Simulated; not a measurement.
**What do other settings change for twisted Ti3C2O2 MXene bilayer, 38.21° (98 atoms)?**

The cell holds 98 atoms: 42 Ti, 28 C and 28 O. Its edges and angles: a = 8.043 Å, b = 8.043 Å, c = 30.600 Å, α = 90.0°, β = 90.0°, γ = 120.0°. It derives from Ti3C2O2 (Ti3C2O2 MXene). Ti3C2O2 MXene (a = 3.04 Å) under Ti3C2O2 MXene (a = 3.04 Å), bilayer, commensurate cell of 7 unit cells a layer, twist 38.21 deg; facing planes 2.8 Å apart; 14 Å of vacuum; layers as built, displaced by a Gaussian of 0.01 Å. Regions: layer 1, 49 atoms (21 Ti, 14 C and 14 O); layer 2, 49 atoms (21 Ti, 14 C and 14 O). Vacuum lies along c.

Geometry: as built.

Reference run: Kohn-Sham DFT, PBE+D3(BJ), PAW (set soft_2), plane waves, cutoff 420 eV, k-mesh 2×2×1, gaussian smearing of 0.025 eV.

* r.m.s. force component: 0.2412 eV/Å
* spacing of highest filled and lowest empty level: 0.0307 eV
* SCF cycles: 14
* time: 44 s on 8 threads of AMD EPYC 9R45 (Zen 5), shared host

Variants, in no order:
A. functional RPBE+D3(BJ)
B. cutoff 600 eV
C. rPW86 exchange with PBE correlation+rVV10
D. functional revPBE+D3(BJ)
E. isolated slab (cell lengthened by the program)

Q: Order the variants from the smallest to the largest r.m.s. change of the forces.

E, B, D, C, A.

```tsv
variant	Δ force, r.m.s. (meV/Å)	share of r.m.s. force (%)
E. isolated slab (cell lengthened by the program)	0.348	0.144
B. cutoff 600 eV	0.825	0.342
D. functional revPBE+D3(BJ)	60.0	24.9
C. rPW86 exchange with PBE correlation+rVV10	103	42.7
A. functional RPBE+D3(BJ)	426	177
```

The main run has no spin polarisation, so moments on Ti can't form in it, and no Hubbard term.

[Logs are printed without paths, hosts, clocks, repeated set-up lines and the standing remarks that a program may print on its own settings, such as how far it seeks lower states.]

[Hosts, paths, dates, database ids (printed as entryN), source tags and the programs' standing remarks are cut or masked in the printed files.]
